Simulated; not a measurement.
Computed results, one entry a study.

**Lattice dynamics of Ba2C (built on the sites of a database entry of Be2C)**

It takes space group Fm-3m (No. 225, cubic). Conventional cell: a = 6.792 Å, b = 6.792 Å, c = 6.792 Å, α = 90.00°, β = 90.00°, γ = 90.00°. Nearest to Ba lie 4 C at 2.94 Å. Nearest to C lie 8 Ba at 2.94 Å. Farther neighbours are not listed.

```yaml
method: DFT LDA, scalar-relativistic, plane waves, PAW
program: unnamed code
settings_of_one_run: cutoff 420 eV, 10×10×10 k-mesh, 2×2×2 q-mesh, Methfessel-Paxton occupations, smearing width 0.15 eV
cost: 2 runs, 1.7 min in all on 4 threads of Arm Neoverse V1, shared host (the runs of this entry)
notes: The structure was built from a prototype and need not be the compound’s stable phase. The program’s warnings: eigensolver not converged, phonon interpolation lacks quadrupole term and vibrations at or below zero. With no gap, or one that is small against the smearing, the frequencies hang on the k mesh and the smearing, most of all near Kohn anomalies. Spin-orbit coupling is left out, which can matter for the heavy elements here. A phonon run warned that its eigensolver left some bands unconverged in a pass. The starting cell was built on a prototype and not taken from a measurement, so the phase need not exist. These are harmonic frequencies at zero temperature: anharmonic shifts, linewidths and thermal expansion are left out.
space_group_within_0p01_a: Fm-3m
volume_per_atom: 26.1 Å³
electronic_character: no gap on this mesh
highest_optical_mode_at_the_zone_centre_no_lo_to_term: 247 cm⁻¹
lowest_optical_zone_centre_mode: 68.0 cm⁻¹
lowest_mode_on_the_q_mesh_acoustic_modes_at_gamma_apart: -30.0 cm⁻¹
highest_frequency_on_the_path_or_at_a_solved_wavevector: 347 cm⁻¹
imaginary_modes_on_the_2x2x2_q_mesh: yes
```

Modes are clearly imaginary (beyond 10i cm⁻¹) at 1 of the 3 irreducible wavevectors, most at q = (0, -0.5, -0.5) (30.0i cm⁻¹), so this structure is not a minimum of the energy. The optical modes at Γ span 68 to 247 cm⁻¹.

[Logs are printed without paths, hosts, clocks, repeated set-up lines and the standing remarks that a program may print on its own settings, such as how far it seeks lower states.]

[Hosts, paths, dates, database ids (printed as entryN), source tags and the programs' standing remarks are cut or masked in the printed files.]
